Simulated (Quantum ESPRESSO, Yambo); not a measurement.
Planning a run of Yambo 5.3.0 on CdCl2 (1T monolayer). The input:

```
HF_and_locXC
gw0
dyson
ppa
em1d
rim_cut
rim_w
RandQpts= 3000000
RandGvec= 100 RL
CUTGeo= "slab z"
RandGvecW= 9 RL
EXXRLvcs= 94 Ry
VXCRLvcs= 376 Ry
Chimod= "HARTREE"
% BndsRnXp
 1 | 144 |
%
NGsBlkXp= 6.5 Ry
% LongDrXp
 1 | 1 | 0 |
%
% GbndRnge
 1 | 144 |
%
DysSolver= "n"
ExtendOut
PPAPntXp= 27.21138 eV
% QPkrange
 1 | 1 | 31 | 38 |
%
```

```sh
OMP_NUM_THREADS=1 mpirun -n 4 yambo -F gw5.in -J gw5 -C gw5 > gw5.log
```

The stored states that it reads are on a 6×6×1 mesh. The cell holds 3 atoms: 1 Cd and 2 Cl. Cell: a = 3.905 Å, b = 3.905 Å, c = 15.000 Å, α = 90.0°, β = 90.0°, γ = 120.0°. Vacuum lies along c.

**Question.** Estimate wall time and host memory on 4 MPI ranks of Arm Neoverse V1, shared host.

It took 9.5 min; on shared hardware allow 4.7 min to 19 min. Peak host memory was 8.8 GiB.

The screening grows as filled bands × empty bands × pairs of k points, times the square of the screening basis for the matrix.

[Paths, hosts, dates, memory and timing lines, banners, echoed tables and standing remarks are left out of the program output.]

[Logs are printed without paths, hosts, clocks, repeated set-up lines and the standing remarks that a program may print on its own settings, such as how far it seeks lower states.]

[Runs of the session that timed out or met a known fault of the program may be left out.]

[Hosts, paths, dates, database ids (printed as entryN), source tags and the programs' standing remarks are cut or masked in the printed files.]

[This study's Quantum ESPRESSO runs used version 7.5.]
